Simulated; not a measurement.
# From PBE to G0W0: SnS2/SnS2/SnS2 (1T multilayer), part 2 of 2

Wanted: the fundamental gap of SnS2/SnS2/SnS2 (1T multilayer) with a many-body correction, and what it costs.

PBE, then G0W0 on it, plane waves, PAW. Known limits of the many-body steps: not at the basis limit; coarse mesh for a sheet; no spin-orbit coupling.

So far. Step 3 (The PBE band structure): The gap is indirect, with the least direct gap 0.25 eV higher.

## Step 4: One-shot GW

G0W0 replaces the xc potential by the self-energy, built once from these orbitals. Only a window of levels is corrected, while the sums run over the empty bands that the input names. This step takes PAW set soft_1 files.

This step: G0W0 on PBE, plane waves, PAW; PAW set soft_1.

input.yaml

```yaml
crystal:
  lattice:
    - [3.6694290273, 0.0, 0.0]
    - [-1.8347145136, 3.177818755, 0.0]
    - [0.0, 0.0, 52.4]
  atoms:
    - { symbol: Sn, position: [0.0, 0.0, 0.3889568401] }
    - { symbol: S, position: [0.3333333333, 0.6666666667, 0.4171788905] }
    - { symbol: S, position: [0.6666666667, 0.3333333333, 0.3606875406] }
    - { symbol: Sn, position: [0.0, 0.0, 0.5] }
    - { symbol: S, position: [0.3333333333, 0.6666666667, 0.5282058993] }
    - { symbol: S, position: [0.6666666667, 0.3333333333, 0.4717941007] }
    - { symbol: Sn, position: [0.0, 0.0, 0.6110431599] }
    - { symbol: S, position: [0.3333333333, 0.6666666667, 0.6393124594] }
    - { symbol: S, position: [0.6666666667, 0.3333333333, 0.5828211095] }
  periodic: [true, true, false]
kpoints:
  mp_grid: { grid: [6, 6, 1] }
hamiltonian:
  xc: pbe
  pseudopotentials: { kind: paw, paw: { folder: soft_1 } }
scf:
  occupations: { method: fixed }
  convergence: { dr2_threshold: 1.0e-10 }
gw:
  n_empty_bands: 812
  ecut_chi: 70.0
  qp_bands: [v3, c3]
  qp_kpoints: band_edges
  screening: { model: contour_deformation }
```

Started as:

```
> dft run input.yaml --threads 3 --pin off --max-ram 92160MiB --backend cuda --events-out ev --progress --plain --runs-dir out --devices 1 --max-vram 13GiB
```

Numbers of over 12 decimals in the logs are rounded to 6 here.

What it wrote:

```text
GPUs: using 1 of 1 available (devices: 1).
[...]
GPU FFT provider: cuFFT
GPU libraries: cuBLAS 13.8.2, cuFFT 12.4.0, cuSOLVER 12.3.4
Crystal: 9 atoms, lattice volume = 611.025 Å³
Basis set: ecut = 420 eV, 11923 PW (Γ)
Bands: 48, of which v1, the nominal top of the filled ones, is band 39 counted from 1 (38 counted from 0)
Symmetry: 12 space group operations
[...]
k-points: 7 of 36
[...]
GPU buffer pool allocated for 225000 grid points (all kernels)
[...]
SCF iter   1: F=—  HF=-23490.060615 eV  |F-HF|=—  |Δ(HF+E_count)|=         —  Δρ=2.34e-2  dr2=5.34e0  ethr=3.10e-3  ⟨swp⟩=8.0  Hψ=1699  notcnv=0  defer=45
[...]
SCF iter  13: F=-23488.525537 eV  HF=-23488.525537 eV  |F-HF|=3.75e-10  |Δ(HF+E_count)|=  2.58e-10  Δρ=5.66e-8  dr2=4.41e-11  ethr=1.00e-12  ⟨swp⟩=24.7  Hψ=2829  notcnv=0
SCF 1 converged in 13 iterations: F = -23488.525537 eV  dr2 = 4.41e-11
[...]
the band table was solved once the SCF had ended and its energy, with any forces and stress, was formed, with the checks that follow a solve (1891 applications of the Hamiltonian). They found nothing against the state; the energy, forces and stress were not computed again (output.eigenvalues in the input reference)
[...]
G₀W₀ screening: q 1/7
[... further progress lines ...]
SCF converged after 13 iterations
Free energy (F): -23488.525537 eV
[...]
Internal energy: -23488.525537 eV  (E = F + TS)
E sigma→0 (E₀):  -23488.525537 eV
Fermi energy:    -6.728829 eV
[...]
--- Band table (eV; the first three rows and the last of 7) ---
  k-point 0: bands = [... 35 lower, -6.8876, -6.8735, -6.8487, -6.8487, -4.6452, -4.1975, -3.7552, -2.9804, ... 5 higher]
  k-point 1: bands = [... 35 lower, -6.9062, -6.8004, -6.7552, -6.7288, -3.9842, -3.8453, -3.7107, -2.1710, ... 5 higher]
  k-point 2: bands = [... 35 lower, -7.1021, -6.9813, -6.9557, -6.8424, -4.8884, -4.6569, -4.4921, -1.9340, ... 5 higher]
  k-point 6: bands = [... 35 lower, -7.4329, -7.4329, -7.0432, -7.0432, -4.5342, -4.1428, -3.7568, -1.1105, ... 5 higher]
--- G₀W₀: contour deformation, 6 samples at zero and on the imaginary axis and 1 off it, 36 q-points, 812 empty bands' worth ---
  eigenvalues of the whole cell's RPA ε∞ on this k-mesh (on a slab, of 1 + 4πα/V) = 1.2748, 3.5504, 3.5504; static W/v taken at q = 0 is 0.410887
  bands read: the sum over 851 bands ends inside a degenerate multiplet in 1 slot, whose members it reads at an even weight; the widest, k=0: bands 851 to 852 (counted from 1) at 1/2 each
  gw.qp_kpoints: band_edges: 7 of 7 stored k-points solved, in 1 pass; an edge of the gap read off the rows below is read off those points alone
    ik  band        ε_KS         Σx   Σc(E_QP)       V_xc       Z   E_QP_lin       E_QP  E_QP is
     0    37     -6.8735   -17.8547     2.2272   -15.2380  0.7303    -7.2668    -7.2631  root
     0    38     -6.8487   -18.2987     1.9760   -15.9669  0.7323    -7.2073    -7.2044  root
     0    39     -6.8487   -18.2987     1.9760   -15.9669  0.7323    -7.2073    -7.2044  root
     0    40     -4.6452   -11.7492    -3.0950   -15.4099  0.7755    -4.0751    -4.0796  root
     0    41     -4.1975   -11.8598    -3.1493   -15.6484  0.7674    -3.5509    -3.5583  root
     0    42     -3.7552   -12.0741    -3.3846   -16.1357  0.7608    -3.0684    -3.0782  root
     1    37     -6.8004   -18.2119     1.9936   -15.8431  0.7303    -7.1788    -7.1755  root
     1    38     -6.7552   -18.1318     2.2396   -15.4908  0.7314    -7.1603    -7.1565  root
     1    39     -6.7288   -18.2710     1.9702   -15.9481  0.7338    -7.0842    -7.0816  root
     1    40     -3.9842   -11.6522    -3.3498   -15.6736  0.7574    -3.3030    -3.3127  root
     1    41     -3.8453   -11.7932    -3.3875   -15.8889  0.7523    -3.1249    -3.1371  root
     1    42     -3.7107   -11.9202    -3.4754   -16.1032  0.7510    -2.9902    -3.0031  root
     2    37     -6.9813   -17.9814     2.2811   -15.2702  0.7281    -7.4162    -7.4113  root
     2    38     -6.9557   -18.1414     2.0659   -15.6759  0.7277    -7.3593    -7.3553  root
     2    39     -6.8424   -18.2351     2.0251   -15.8389  0.7320    -7.2166    -7.2135  root
     2    40     -4.8884   -10.8920    -3.1097   -14.5806  0.7656    -4.3043    -4.3095  root
     2    41     -4.6569   -10.8808    -3.1943   -14.6984  0.7612    -4.0265    -4.0337  root
     2    42     -4.4921   -10.7557    -3.3213   -14.6833  0.7629    -3.8787    -3.8858  root
     3    37     -7.2149   -18.0316     2.1960   -15.4290  0.7251    -7.6260    -7.6215  root
     3    38     -7.0552   -18.1260     2.1086   -15.6059  0.7261    -7.4711    -7.4667  root
     3    39     -6.9279   -18.2280     2.0597   -15.7868  0.7308    -7.3129    -7.3094  root
     3    40     -5.2014   -10.9178    -3.0046   -14.4716  0.7660    -4.6479    -4.6522  root
     3    41     -5.1910   -10.6995    -3.0217   -14.2835  0.7661    -4.6238    -4.6286  root
     3    42     -5.0030   -11.0506    -3.0119   -14.6135  0.7656    -4.4474    -4.4521  root
     4    37     -7.2635   -17.7659     2.3413   -14.9583  0.7230    -7.7362    -7.7298  root
     4    38     -6.8893   -18.0972     2.2155   -15.4608  0.7284    -7.3146    -7.3102  root
     4    39     -6.7396   -18.2043     2.2003   -15.6059  0.7310    -7.1414    -7.1377  root
     4    40     -3.9462   -11.8163    -3.3968   -15.8952  0.7512    -3.2537    -3.2641  root
     4    41     -3.9129   -11.7519    -3.4001   -15.8750  0.7468    -3.1762    -3.1901  root
     4    42     -3.9098   -11.6710    -3.4208   -15.8110  0.7472    -3.1772    -3.1906  root
     5    37     -7.2614   -17.7197     2.3123   -14.9526  0.7217    -7.7224    -7.7162  root
     5    38     -7.0247   -17.9846     2.2324   -15.3251  0.7264    -7.4565    -7.4517  root
     5    39     -6.9978   -18.1006     2.2879   -15.3844  0.7271    -7.4308    -7.4261  root
     5    40     -4.4544   -11.3571    -3.1764   -15.1645  0.7568    -3.8158    -3.8234  root
     5    41     -4.3549   -11.3488    -3.2328   -15.2518  0.7531    -3.6748    -3.6848  root
     5    42     -4.2225   -11.4962    -3.3188   -15.4854  0.7520    -3.5421    -3.5521  root
     6    37     -7.4329   -17.7178     2.4119   -14.8255  0.7161    -7.9211    -7.9132  root
     6    38     -7.0432   -18.0380     2.2618   -15.3547  0.7265    -7.4692    -7.4646  root
     6    39     -7.0432   -18.0380     2.2618   -15.3547  0.7265    -7.4692    -7.4646  root
     6    40     -4.5342   -10.7503    -3.2099   -14.5694  0.7597    -3.9184    -3.9250  root
     6    41     -4.1428   -11.1388    -3.3720   -15.2073  0.7491    -3.4348    -3.4464  root
     6    42     -3.7568   -11.6416    -3.6074   -15.9839  0.7392    -3.0046    -3.0219  root
```

The job ended after 70 s (1 × NVIDIA H100 80GB HBM3 (shared by 6 runs) with 3 threads of AMD EPYC 7R13 (Zen 3), shared host; peak memory 3.4 GiB).

This step gave:

```
bands summed                                 : 851
plane waves in the screening matrix          : 869
q-points in the mesh                         : 36
G0W0 gap on the mesh                         : 2.429 eV
k of the valence top                         : 0, 0.1667, 0
k of the conduction bottom                   : 0, -0.5, 0
starting gap on the mesh                     : 1.527 eV
Z at the valence top                         : 0.7338
Z at the conduction bottom                   : 0.7660
least direct G0W0 gap on the computed points : 2.657 eV
```

The gap on the mesh goes from 1.53 eV to 2.43 eV, a correction of +0.90 eV. Between the two edge states, bare exchange in place of the xc potential would open the gap by 5.88 eV, and correlation takes back 4.97 eV. The start differs from the 1.47 eV found before because this mesh misses an edge.

Limits: finite bands, cutoff and mesh; coarse mesh for a sheet; no spin-orbit coupling. v1 is the top filled band, c1 the lowest empty one. The levels before and after the correction (eV, zero at the valence-band top of each column):

|  | conduction bottom | valence top |
| --- | --- | --- |
| Kohn-Sham | 1.53 | 0.00 |
| G0W0 | 2.43 | 0.00 |

|  | level | occupation | energy (eV) |
| --- | --- | --- | --- |
| Kohn-Sham | (0 0.167 0) v3 | 2 | -0.072 |
| Kohn-Sham | (0 0.167 0) v2 | 2 | -0.026 |
| Kohn-Sham | (0 0.167 0) v1 | 2 | 0.000 |
| Kohn-Sham | (0 0.167 0) c1 | 0 | 2.745 |
| Kohn-Sham | (0 0.167 0) c2 | 0 | 2.884 |
| Kohn-Sham | (0 0.167 0) c3 | 0 | 3.018 |
| Kohn-Sham | (0 -0.5 0) v3 | 2 | -0.486 |
| Kohn-Sham | (0 -0.5 0) v2 | 2 | -0.326 |
| Kohn-Sham | (0 -0.5 0) v1 | 2 | -0.199 |
| Kohn-Sham | (0 -0.5 0) c1 | 0 | 1.527 |
| Kohn-Sham | (0 -0.5 0) c2 | 0 | 1.538 |
| Kohn-Sham | (0 -0.5 0) c3 | 0 | 1.726 |
| G0W0 | (0 0.167 0) v3 | 2 | -0.094 |
| G0W0 | (0 0.167 0) v2 | 2 | -0.075 |
| G0W0 | (0 0.167 0) v1 | 2 | 0.000 |
| G0W0 | (0 0.167 0) c1 | 0 | 3.769 |
| G0W0 | (0 0.167 0) c2 | 0 | 3.944 |
| G0W0 | (0 0.167 0) c3 | 0 | 4.078 |
| G0W0 | (0 -0.5 0) v3 | 2 | -0.540 |
| G0W0 | (0 -0.5 0) v2 | 2 | -0.385 |
| G0W0 | (0 -0.5 0) v1 | 2 | -0.228 |
| G0W0 | (0 -0.5 0) c1 | 0 | 2.429 |
| G0W0 | (0 -0.5 0) c2 | 0 | 2.453 |
| G0W0 | (0 -0.5 0) c3 | 0 | 2.630 |

How the two edges are built up, in eV (the quasiparticle level is the starting level plus Σx plus Σc less Vxc):

| run | edge | start | Σx | Σc | Vxc | Z | QP |
| --- | --- | --- | --- | --- | --- | --- | --- |
| G0W0 | valence top | -6.73 | -18.27 | 1.97 | -15.95 | 0.73 | -7.08 |
| G0W0 | conduction bottom | -5.20 | -10.92 | -3.00 | -14.47 | 0.77 | -4.65 |

The mesh misses an edge: the PBE gap is 1.53 eV on it and 1.47 eV over path and its own mesh together. Taking the shift of +0.90 eV as rigid gives 2.37 eV for the zone.

## Step 5: Spin-orbit coupling

The many-body steps leave out spin-orbit coupling, so its effect is taken from a two-component run, with twice the bands.

This step: DFT, PBE with spin-orbit coupling, plane waves, PAW; PAW set soft_1.

Changes to input.yaml since step 4:

```diff
@@ -18,13 +18,26 @@
   mp_grid: { grid: [6, 6, 1] }
+  band_path:
+    path:
+      - [0.0, 0.0, 0.0]
+      - [0.5, 0.0, 0.0]
+      - [0.3333333333, 0.3333333333, 0.0]
+      - [0.1, 0.1, 0.0]
+      - [0.45, 0.0, 0.0]
+    npoints: 1
 hamiltonian:
   xc: pbe
-  pseudopotentials: { kind: paw, paw: { folder: soft_1 } }
+  pseudopotentials: { kind: paw_fr, paw: { folder: soft_1 } }
 scf:
   occupations: { method: fixed }
-  convergence: { dr2_threshold: 1.0e-10 }
-gw:
-  n_empty_bands: 812
-  ecut_chi: 70.0
-  qp_bands: [v3, c3]
-  qp_kpoints: band_edges
-  screening: { model: contour_deformation }
+  n_extra_bands: 14
+magnetization:
+  noncollinear: true
+  spin_orbit: true
+output:
+  eigenvalues: true
+  forces: true
+  stress: true
+  write_density: true
+  write_potential: true
+  elf: true
+  volumetric_format: npy
```

What it wrote:

```text
[...]
GPUs: using 1 of 1 available (devices: 1).
[...]
non-collinear run that drives no moment, with spin-orbit: no starting moment large enough to seed its density (crystal.atoms[].spin), no starting occupations that ask for one, no magnetisation constraint and no magnetic field, so the semilocal B_xc is pinned to zero
[...]
GPU FFT provider: cuFFT
GPU libraries: cuBLAS 13.8.2, cuFFT 12.4.0, cuSOLVER 12.3.4
Crystal: 9 atoms, lattice volume = 611.025 Å³
Basis set: ecut = 420 eV, 11923 PW (Γ), exchange–correlation on 50×50×720 points (8 copies of the dense FFT grid, shifted against one another)
Bands: 92, of which v1, the nominal top of the filled ones, is band 78 counted from 1 (77 counted from 0)
Symmetry: 12 space group operations + 12 with time reversal
[...]
k-points: 7 of 36
Projection manifold: j_resolved (fully-relativistic pseudo-atomic orbitals)
[...]
GPU buffer pool allocated for 225000 grid points (all kernels)
[...]
SCF iter   1: F=—  HF=-23496.479961 eV  |F-HF|=—  |Δ(HF+E_count)|=         —  Δρ=2.35e-2  dr2=5.37e0  dr2_m=0.00e0 (ungated)  ethr=3.10e-3  |M|=0.00e0 ∫|m|=0.00e0 μB  |m|>n=0.0e0 m-floor=0.0e0 τ_xc=0.0e0  β_m=0.30  ⟨swp⟩=7.3  Hψ=1806  notcnv=0  defer=64
[...]
spin=Noncollinear: Resta preconditioning applied to the charge; magnetization (m_x, m_y, m_z) channels mix plain (no charge-response kernel on spin).
[...]
site 5: m = (+0.0000, +0.0000, +0.0000) μB, |m| = 0.0000 μB  (R = 1.07 Å)
  site 6: m = (+0.0000, +0.0000, +0.0000) μB, |m| = 0.0000 μB  (R = 1.07 Å)
  site 7: m = (+0.0000, +0.0000, +0.0000) μB, |m| = 0.0000 μB  (R = 1.07 Å)
  site 8: m = (+0.0000, +0.0000, +0.0000) μB, |m| = 0.0000 μB  (R = 1.07 Å)
Free energy (F): -23494.966040 eV
[...]
Internal energy: -23494.966040 eV  (E = F + TS)
E sigma→0 (E₀):  -23494.966040 eV
Fermi energy:    -6.712822 eV
[...]
--- Forces (eV/Å), atoms counted from 1 ---
  atom   1  Sn    -0.00000000    -0.00000000    -0.06772180
  atom   2  S     -0.00000000     0.00000000    -0.02600401
  atom   3  S      0.00000000    -0.00000000    -0.08396418
  atom   4  Sn     0.00000000     0.00000000     0.00000000
  atom   5  S      0.00000000     0.00000000    -0.01207287
  atom   6  S      0.00000000    -0.00000000     0.01207287
  atom   7  Sn     0.00000000     0.00000000     0.06772180
  atom   8  S     -0.00000000     0.00000000     0.08396418
  atom   9  S      0.00000000    -0.00000000     0.02600401
  max |Σ_I F_I| component: 1.84e-17 eV/Å
--- 2D stress c σ (N/m, compression-positive) ---
        3.789303       0.000000       0.000000
       -0.000000       3.789303       0.000000
        0.000000       0.000000       0.000000
  P = ½ c Tr σ = 3.7893 N/m
--- Band table (eV; the first three rows and the last of 7) ---
  k-point 0: bands = [... 74 lower, -6.8607, -6.8607, -6.8235, -6.8235, -4.6396, -4.6396, -4.1923, -4.1923, ... 10 higher]
  k-point 1: bands = [... 74 lower, -6.7640, -6.7640, -6.7128, -6.7128, -3.9824, -3.9824, -3.8427, -3.8427, ... 10 higher]
  k-point 2: bands = [... 74 lower, -6.9493, -6.9493, -6.8376, -6.8376, -4.8839, -4.8839, -4.6532, -4.6532, ... 10 higher]
  k-point 6: bands = [... 74 lower, -7.0489, -7.0489, -7.0348, -7.0348, -4.5297, -4.5297, -4.1384, -4.1384, ... 10 higher]
[key lines of the parts left out:]
SCF converged after 12 iterations
Magnetization: |M| = 0.0000 μB,  M = (+0.0000, +0.0000, +0.0000) μB
```

Run time: 9.7 s. Hardware: 1 × NVIDIA H100 80GB HBM3 (shared by 6 runs) with 3 threads; peak memory 1.5 GiB.

This step gave:

```
gap                             : 1.474 eV
valence top at                  : k = (0.100, 0.100, 0.000)
conduction bottom at            : k = (0.450, 0.000, 0.000)
least direct gap                : 1.720 eV
cell height                     : 52.4 Å
thickness between outer atoms   : 14.60 Å
ionisation potential (top face) : 6.670 eV
electron affinity (top face)    : 5.196 eV
```

The gap is that of PBE.

With spin-orbit coupling the PBE gap goes from 1.472 eV to 1.474 eV, a change of +0.002 eV, read at the same corners and edge points and on the mesh. Added to the G0W0 gap, 2.374 eV (2.429 eV on the mesh, less 0.055 eV for edges off it), it gives 2.376 eV.

## Step 6: Results

- PBE gap: 1.47 eV, indirect
- G0W0 gap on the mesh: 2.43 eV, from k = (0.000, 0.167, 0.000) to k = (0.000, -0.500, 0.000)
- G0W0 gap over the zone (rigid shift): 2.37 eV
- with the spin-orbit change: 2.38 eV
- GW settings: 6×6×1 mesh, 812 empty bands, screening to 70 eV, PAW set soft_1 files
- known limits: not at the basis limit; coarse mesh for a sheet

The correction moves the gap on the mesh from 1.53 eV to 2.43 eV (+0.90 eV): the valence edge shifts by −0.35 eV and the conduction edge by +0.55 eV on the run's own scale; in a sheet such absolute shifts are far from their band limit. Z is 0.73 and 0.77 at the edges, as usual for well-defined quasiparticles. The GW step took 70 s, about 6.8 times the 10 s of the PBE step. The run is at finite bands, cutoff and mesh; with a second rung (364 bands and 38 eV gave 2.44 eV, 851 bands and 70 eV 2.43 eV), a line in one over the bands estimates the limit at 2.42 eV on this mesh. The mesh in the plane is coarse for a sheet; gap and any exciton binding can still move on denser ones.

[Paths, hosts, dates, memory and timing lines, banners, echoed tables and standing remarks are left out of the program output.]

[Logs are printed without paths, hosts, clocks, repeated set-up lines and the standing remarks that a program may print on its own settings, such as how far it seeks lower states.]

[Runs of the session that timed out or met a known fault of the program may be left out.]

[Cells called generated may have been cut or substituted from an entry of the Crystallography Open Database or the Materials Project.]

[Hosts, paths, dates, database ids (printed as entryN), source tags and the programs' standing remarks are cut or masked in the printed files.]
